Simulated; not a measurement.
## InAs monolayer: energy less the reference against strain, fitted and tested on a withheld row

System: InAs monolayer, 1 In and 1 As in the cell. From the study “InAs monolayer: modes against uniaxial strain along a, the zigzag direction, with the width clamped”.

Method: DFT PBE, scalar-relativistic, plane waves, PAW; PAW set soft_1. Settings shared by all rows: cutoff 420 eV, 9×9×1 k-mesh. The width is clamped, so the contraction across the strain that a free sheet shows is left out. The starting cell was built on a prototype and not taken from a measurement. Only the zone centre was solved, so an instability at another wavevector cannot show here.

Energies are extrapolated to zero smearing, and E0 is that at rest; the cell is clamped and the atoms are relaxed.

The table, with one value held back:

| strain (%) | energy less the reference (meV/atom) |
| --- | --- |
| -3 | 9.00 |
| -2 | 3.96 |
| -1 | 0.98 |
| 0 | 0.00 |
| 1 | 0.94 |
| 2 | 3.74 |
| 3 | 8.32 |
| 4 | 14.59 |
| 5 | ? |

Q: What energy less the reference should the row at strain = 5 % hold? Fit a suitable law to the other rows.

**Law.** Counted from rest, the energy starts with the square of the strain, and a cubic term holds the first anharmonic part. In symbols, E = c2 x² + c3 x³, x in %, with energy less the reference in meV/atom.

**Fit.** Least squares on 7 rows gives c2 = 0.96235 and c3 = -0.012641.

| strain (%) | computed | fit | computed − fit |
| --- | --- | --- | --- |
| -3 | 9.00 | 9.002 | -0.002 |
| -2 | 3.96 | 3.951 | 0.009 |
| -1 | 0.98 | 0.975 | 0.005 |
| 1 | 0.94 | 0.950 | -0.010 |
| 2 | 3.74 | 3.748 | -0.008 |
| 3 | 8.32 | 8.320 | 0.000 |
| 4 | 14.59 | 14.589 | 0.001 |

The cubic term is negative, so stretching costs less than compression of the same size.

**Prediction.** At strain = 5 % the law predicts 22.479 meV/atom. The computed value is 22.46 meV/atom, 0.019 below the prediction. The row lies beyond the fitted rows, so this is an extrapolation. The miss is 2.9 times the rms residual of the fit, 0.006.

Wall times in the study that this comes from, which may hold more runs than are used here (PBE, InAs, 2 atoms, k-mesh 9×9×1, cutoff 420 eV), all on 8 threads of Intel Xeon Platinum 8581C at 2.30GHz (Emerald Rapids), shared host:

| run | runs | wall time |
| --- | --- | --- |
| cell relaxation | 2 | 4.1 to 4.3 s each |
| DFPT phonons | 9 | 11 to 13 s each |
| relaxation of atoms | 8 | 5.9 to 6.5 s each |

[Hosts, paths, dates, database ids (printed as entryN), source tags and the programs' standing remarks are cut or masked in the printed files.]
